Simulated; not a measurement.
Computed results, one entry a study.

```
! title: I(V) of Zn(0001) / 5.0 Å / 3 layers Re(0001) / 4.5 Å / Zn(0001)
! method: plane-wave DFT, PBE, PAW files; density and current solved under bias between two reservoirs (Landauer), atoms on ideal sites; PAW set soft_1
! program: unnamed code
! settings of one run: cutoff 420 eV, 8×8×1 k-mesh, Fermi-Dirac occupations, smearing width 0.1 eV, lead face Zn(0001), film Re(0001), film layers 3, gap left 5 Å, gap right 4.5 Å, PAW set soft 1
! cost: 2 runs, 13 min in all on 4 threads of Arm Neoverse V1, shared host (the runs of this entry)
! notes: The program’s warnings: xc potential rough in thin density. On every other k-point the current without the probe differs by up to 78 % (at 0.5 V), so these currents give the order of magnitude alone. Spin-orbit coupling is left out, which matters for Re.
! conductance at 0 V, with the probe: 1.5e13 S/m²
! current density at 0.5 V, with the probe: 9.23e12 A/m²
! voltage drop at 0.5 V, with the probe: 0.489 V
CELL_PARAMETERS angstrom
2.66480 0.00000 0.00000
-1.33240 2.30778 0.00000
0.00000 0.00000 72.80550
ATOMIC_POSITIONS crystal
Zn 0.33333 0.66667 0.09615
Zn 0.66667 0.33333 0.13012
Zn 0.33333 0.66667 0.16409
Zn 0.66667 0.33333 0.19806
Zn 0.33333 0.66667 0.23203
Zn 0.66667 0.33333 0.26601
Zn 0.33333 0.66667 0.29998
Zn 0.66667 0.33333 0.33395
Zn 0.33333 0.66667 0.36792
Zn 0.66667 0.33333 0.40189
Re 0.33333 0.66667 0.47057
Re 0.66667 0.33333 0.50343
Re 0.33333 0.66667 0.53630
Zn 0.66667 0.33333 0.59811
Zn 0.33333 0.66667 0.63208
Zn 0.66667 0.33333 0.66605
Zn 0.33333 0.66667 0.70002
Zn 0.66667 0.33333 0.73399
Zn 0.33333 0.66667 0.76797
Zn 0.66667 0.33333 0.80194
Zn 0.33333 0.66667 0.83591
Zn 0.66667 0.33333 0.86988
Zn 0.33333 0.66667 0.90385
```

[Logs are printed without paths, hosts, clocks, repeated set-up lines and the standing remarks that a program may print on its own settings, such as how far it seeks lower states.]

[Hosts, paths, dates, database ids (printed as entryN), source tags and the programs' standing remarks are cut or masked in the printed files.]
